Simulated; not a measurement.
# Br and Li on Al(100), bridge start, 2x2 cell: work function, bands and core levels

What would XPS and UPS show for Br and Li on Al(100), bridge start, 2x2 cell?

Program: an electronic-structure code. Level of theory: DFT, PBE, plane-wave PAW, default files, scalar-relativistic. Results are calculated unless marked as measured.

This is a report of a sequence of runs, with most program output left out.

### Step 1. Set-up

The cell holds 5 atoms: 5 Al. Its edges and angles: a = 2.857 Å, b = 2.857 Å, c = 23.080 Å, α = 90.0°, β = 90.0°, γ = 90.0°. It derives from Al. Vacuum lies along c.

### Step 2. The clean face

The clean face is the reference for what the added atoms change.

File input.yaml:

```yaml
crystal:
  lattice:
    - [2.856711396, 0.0, 0.0]
    - [0.0, 2.856711396, 0.0]
    - [0.0, 0.0, 23.08]
  atoms:
    - { symbol: Al, position: [0.0, 0.0, 0.675043328] }
    - { symbol: Al, position: [0.5, 0.5, 0.587521664] }
    - { symbol: Al, position: [0.0, 0.0, 0.5] }
    - { symbol: Al, position: [0.5, 0.5, 0.412478336] }
    - { symbol: Al, position: [0.0, 0.0, 0.324956672] }
kpoints:
  mp_grid: { grid: [14, 14, 1] }
scf:
  occupations: { method: fermi_dirac, width: 0.05 }
  n_extra_bands: 12
hamiltonian:
  xc: pbe
  pseudopotentials: { kind: paw }
output:
  forces: true
  write_potential: true
  volumetric_format: []
  dos:
    projected: true
    de: 0.05
    e_range: [-30, 12]
    method: { smearing: { sigma: 0.1, scheme: gaussian } }
efield:
  axis: 3
  dipole_correction: true
relax:
  f_tol: 0.03
  max_steps: 50
  constraints: [{ sites: [2, 3, 4] }]
```

The run is started by

```sh
> dft run input.yaml --threads 4 --pin off --max-ram 12288MiB --backend cpu --events-out ev --progress --plain --runs-dir out
```

The job ended after 7.5 s (4 threads of Arm Neoverse V1, shared host; peak memory 0.46 GiB).

Relaxation path:

```tsv
step	energy less that of the first step (eV)	largest force component (eV/Å)
1	0.0000	0.0774
2	-0.0022	0.0218
```

Forces are held to the 8 operations that the run works with; a distortion that breaks them can't arise in this run.

The atoms that moved most (Å):

```tsv
atom	dx	dy	dz	length
Al1	0.000	0.000	0.063	0.063
Al2	0.000	0.000	0.029	0.029
```

Final coordinates:

```xyz
5
Lattice="2.8567 0.0000 0.0000 0.0000 2.8567 0.0000 0.0000 0.0000 23.0800" Properties=species:S:1:pos:R:3
Al    0.0000    0.0000   15.6435
Al    1.4284    1.4284   13.5886
Al    0.0000    0.0000   11.5400
Al    1.4284    1.4284    9.5200
Al    0.0000    0.0000    7.5000
```

Numbers from this step:

```yaml
free_energy: -2686.5655 eV
energy_at_zero_smearing: -2686.5530 eV
smearing_term_ts: 0.02504 eV
fermi_energy: 1.122 eV
symmetry_operations: 8
zero_of_energy: Fermi level
share_of_occupied_states_in_no_projected_shell: 0.015 of the occupied states in the window
dos_at_the_fermi_level: 3.269 states/eV/cell
work_function_upper_face: 4.274 eV
work_function_lower_face: 4.288 eV
```

This run's widths, added to any smearing of the DOS itself: Gaussian 0.2 eV, Lorentzian 0.2 eV plus 0.03 an eV of depth. Intensity against binding energy, zero at the Fermi level; values in % of the maximum within 13 eV:

```tsv
binding energy (eV)	21.2 eV	100 eV	1253.6 eV	1486.7 eV	5950 eV
-1.0	2.99	2.95	3.05	3.06	3.10
-0.5	6.27	6.27	6.28	6.29	6.34
0.0	44.6	44.9	43.7	43.6	43.6
0.5	89.9	92.4	89.2	89.3	90.4
1.0	93.5	94.5	93.3	93.4	94.1
1.5	76.7	77.2	75.8	75.7	75.5
2.0	87.7	87.4	87.4	87.3	86.8
2.5	87.2	83.9	93.3	93.8	96.8
3.0	76.5	72.0	83.3	83.9	87.1
3.5	76.5	71.0	85.0	85.8	90.2
4.0	77.1	70.7	87.3	88.3	93.2
4.5	55.5	49.9	62.2	62.9	65.9
5.0	66.4	58.6	75.8	76.7	80.8
5.5	57.3	50.8	64.8	65.4	68.4
6.0	62.6	54.4	72.0	72.8	76.8
6.5	49.0	42.5	56.6	57.2	60.6
7.0	43.2	36.9	50.2	50.8	54.1
7.5	46.5	39.3	54.7	55.5	59.3
8.0	39.9	33.2	47.8	48.5	52.1
8.5	33.7	27.0	41.5	42.3	46.2
9.0	29.3	23.0	37.3	38.1	42.2
9.5	26.1	19.8	34.9	35.8	40.4
10.0	18.1	12.8	26.0	26.8	31.3
10.5	12.7	8.52	19.7	20.5	24.7
11.0	5.23	3.62	7.93	8.23	9.85
11.5	-	1.72	3.23	3.33	3.86
12.0	-	1.15	1.98	2.03	2.31
```

Maxima picked by a test of local sharpness, so broad peaks and shoulders can be missing; peaks within 0.45 eV of a curve's cut are left out. Valence peaks, by row, the first 40 of 53 rows:

```tsv
photon energy (eV)	binding energy (eV)	height (% of the maximum within 13 eV)	main shell	its share (%)
21.2	9	29.38	Al 3s	61.85
21.2	8.15	40.42	Al 3s	60.13
21.2	7.45	46.9	Al 3s	57.72
21.2	6.1	64.04	Al 3s	58.02
21.2	5.05	66.54	Al 3s	57.38
21.2	3.85	79.51	Al 3s	57.88
21.2	3.2	82.22	Al 3s	54.12
21.2	2.5	87.59	Al 3s	53.57
21.2	1.8	100	Al 3p	52.86
21.2	0.95	94.42	Al 3p	54.34
21.2	0.7	94.25	Al 3p	53.78
100	8.1	33.45	Al 3s	51.57
100	7.45	39.67	Al 3p	51.67
100	6.05	55.5	Al 3p	50.16
100	5.1	58.99	Al 3p	51.77
100	3.85	74.26	Al 3p	53.4
100	3.2	76.41	Al 3p	56.96
100	2.5	84.24	Al 3p	57.54
100	1.8	100	Al 3p	64.26
100	0.95	95.61	Al 3p	67.23
100	0.7	96.75	Al 3p	67.34
1254	9.05	37.57	Al 3s	84.28
1254	8.15	48.8	Al 3s	82.54
1254	7.45	55.18	Al 3s	81.26
1254	6.1	73.89	Al 3s	80.99
1254	5	75.93	Al 3s	80.83
1254	3.9	89.63	Al 3s	81.89
1254	3.2	90.36	Al 3s	79.37
1254	2.5	93.73	Al 3s	79.02
1254	1.8	100	Al 3s	74.72
1254	0.9	94.6	Al 3s	75.09
1254	0.75	94.72	Al 3s	75.62
1487	9.05	38.38	Al 3s	86.2
1487	8.15	49.57	Al 3s	84.59
1487	7.45	55.94	Al 3s	83.45
1487	6.1	74.75	Al 3s	83.17
1487	5	76.77	Al 3s	83.05
1487	3.9	90.63	Al 3s	84.05
1487	3.2	91.12	Al 3s	81.76
1487	2.5	94.3	Al 3s	81.44
```

The planar mean, electrostatic potential oscillates, so the rows of the table below give means over windows of 2.02 Å about each position, cut where the curve ends. Its maxima inside the range that stand out by 2 % of the span (Å: eV): 8.5: -2.07, 10.5: -2.07, 12.5: -1.86, 14.6: -1.86. Its minima: 7.5: -5.87, 9.5: -6.07, 11.5: -6.08, 13.6: -6.05, 15.6: -5.87.

From the Fermi level. Table of planar mean, electrostatic potential by z; means over each step:

```tsv
z (Å)	planar mean, electrostatic potential (eV)
1.01	4.29
3.03	4.29
5.05	4.03
7.07	-3.08
9.09	-4.63
11.11	-4.64
13.13	-4.53
15.15	-4.38
17.17	2.00
19.19	4.26
21.21	4.27
```

The spectra weight each projected shell by its atomic cross section (Dirac–Hartree–Slater) and angular factor, for linear light with the analyser at 54.7° from the polarisation. Broadening, on top of any smearing of the DOS itself: a Gaussian of 0.2 eV and a Lorentzian of 0.2 eV plus 0.03 times the binding energy (full widths), Fermi edge at 300 K. Each atom is damped by exp[−depth/(λ cos θ)], θ = 75° from the normal, λ from the universal curve. Curves are cut 10 eV under the photon energy, above any shell that the free atom's threshold puts out of reach, or at the lower edge of the window: 11.2 eV at 21.2 eV, 12.5 eV at 100 eV, 12.5 eV at 1253.6 eV, 12.5 eV at 1486.7 eV and 12.5 eV at 5950 eV. Dipole terms alone, which is rough above 3 keV; no background, satellites or final-state effects.

How the area divides among the shells (%):

```tsv
shell	21.2 eV	100 eV	1253.6 eV	1486.7 eV	5950 eV
Al 3s	53.7	42.3	79.3	81.7	94.2
Al 3p	46.3	57.7	20.7	18.3	5.8
```

At the Fermi level the DOS is 3.27 states/eV a cell, and on the broadened curves Al 3p holds 72 % of the total there.

### Step 3. Relaxing the atoms

System of this step: LiAl20Br. The cell holds 22 atoms: 1 Br, 1 Li and 20 Al. Its edges and angles: a = 5.713 Å, b = 5.713 Å, c = 25.130 Å, α = 90.0°, β = 90.0°, γ = 90.0°. It derives from Al. How the cell was made: adsorbate; added: Br; second: Li; site: bridge; coverage 0.25 monolayer; cell: 2x2; on one face. Regions: ad, 2 atoms (1 Br and 1 Li); L1, 4 atoms (4 Al); L2, 4 atoms (4 Al); L3, 4 atoms (4 Al); rest, 8 atoms (8 Al). Vacuum lies along c.

The cut or typed positions aren't at rest, and spectra shift with geometry, so the relaxation comes first. 12 atoms are held to stand for the bulk. A dipole correction cancels the field between unlike faces.

File input.yaml:

```yaml
crystal:
  lattice:
    - [5.713422792, 0.0, 0.0]
    - [0.0, 5.713422792, 0.0]
    - [0.0, 0.0, 25.13]
  atoms:
    - { symbol: Br, position: [0.250139917, 0.0, 0.70155193] }
    - { symbol: Li, position: [0.752860545, 0.5, 0.697572622] }
    - { symbol: Al, position: [0.0, 0.0, 0.619976124] }
    - { symbol: Al, position: [0.5, 0.0, 0.619976124] }
    - { symbol: Al, position: [0.0, 0.5, 0.619976124] }
    - { symbol: Al, position: [0.5, 0.5, 0.619976124] }
    - { symbol: Al, position: [0.25, 0.25, 0.539594111] }
    - { symbol: Al, position: [0.75, 0.25, 0.539594111] }
    - { symbol: Al, position: [0.25, 0.75, 0.539594111] }
    - { symbol: Al, position: [0.75, 0.75, 0.539594111] }
    - { symbol: Al, position: [0.0, 0.0, 0.459212097] }
    - { symbol: Al, position: [0.5, 0.0, 0.459212097] }
    - { symbol: Al, position: [0.0, 0.5, 0.459212097] }
    - { symbol: Al, position: [0.5, 0.5, 0.459212097] }
    - { symbol: Al, position: [0.25, 0.25, 0.378830084] }
    - { symbol: Al, position: [0.75, 0.25, 0.378830084] }
    - { symbol: Al, position: [0.25, 0.75, 0.378830084] }
    - { symbol: Al, position: [0.75, 0.75, 0.378830084] }
    - { symbol: Al, position: [0.0, 0.0, 0.29844807] }
    - { symbol: Al, position: [0.5, 0.0, 0.29844807] }
    - { symbol: Al, position: [0.0, 0.5, 0.29844807] }
    - { symbol: Al, position: [0.5, 0.5, 0.29844807] }
kpoints:
  mp_grid: { grid: [6, 6, 1] }
scf:
  occupations: { method: fermi_dirac, width: 0.05 }
  n_extra_bands: 17
hamiltonian:
  xc: pbe
  pseudopotentials: { kind: paw }
output:
  forces: true
  write_potential: true
  volumetric_format: []
efield:
  axis: 3
  dipole_correction: true
relax:
  f_tol: 0.03
  max_steps: 45
  constraints: [{ sites: [10, 11, 12, 13, 14, 15, 16, 17, 18, 19, 20, 21] }]
```

Run time: 4.7 min. Hardware: 4 threads; peak memory 1.5 GiB; 18 min of CPU time.

Relaxation path:

```tsv
step	energy less that of the first step (eV)	largest force component (eV/Å)
1	0.0000	1.3227
2	-0.4070	0.5446
3	-0.4773	0.1683
4	-0.4876	0.0519
5	-0.4894	0.0337
6	-0.4912	0.0572
7	-0.4957	0.0953
8	-0.5302	0.2055
9	-0.5865	0.3075
10	-0.6688	0.3644
11	-0.7627	0.3648
12	-0.8506	0.3150
13	-0.9273	0.2319
14	-0.9755	0.1450
15	-0.9978	0.1170
16	-1.0084	0.0429
17	-1.0102	0.0418
18	-1.0112	0.0222
```

The run keeps the 2 symmetry operations that it works with, so distortions that break them were not tested.

The atoms that moved most (Å):

```tsv
atom	dx	dy	dz	length
Br1	-1.996	0.000	0.915	2.196
Li2	0.484	0.000	0.571	0.749
Al3	-0.097	0.000	0.351	0.364
Al4	-0.132	0.000	0.048	0.140
Al6	0.038	0.000	0.065	0.075
Al5	0.050	0.000	-0.055	0.075
Al10	-0.002	0.011	0.035	0.037
Al8	-0.002	-0.011	0.035	0.037
```

This step gave:

| Item | Value |
| --- | --- |
| free energy | -13736.4114 eV |
| energy at zero smearing | -13736.3626 eV |
| smearing term TS | 0.09769 eV |
| Fermi energy | 1.245 eV |
| symmetry operations | 2 |
| work function, upper face | 3.759 eV |
| work function, lower face | 4.348 eV |

The relaxation ends 46 meV an atom lower, with a largest force component of 0.022 eV/Å on the free atoms. Between step 2 and this run (22 atoms) the value for the work function, upper face moves from 4.27 eV to 3.76 eV (-12 %).

(Continued in part 2 of 3.)

[Logs are printed without paths, hosts, clocks, repeated set-up lines and the standing remarks that a program may print on its own settings, such as how far it seeks lower states.]

[Hosts, paths, dates, database ids (printed as entryN), source tags and the programs' standing remarks are cut or masked in the printed files.]

[Maps of the electrostatic potential energy from the program leave out the sawtooth potential of an applied field or a dipole correction, so their vacuum need not be flat; work functions include it.]
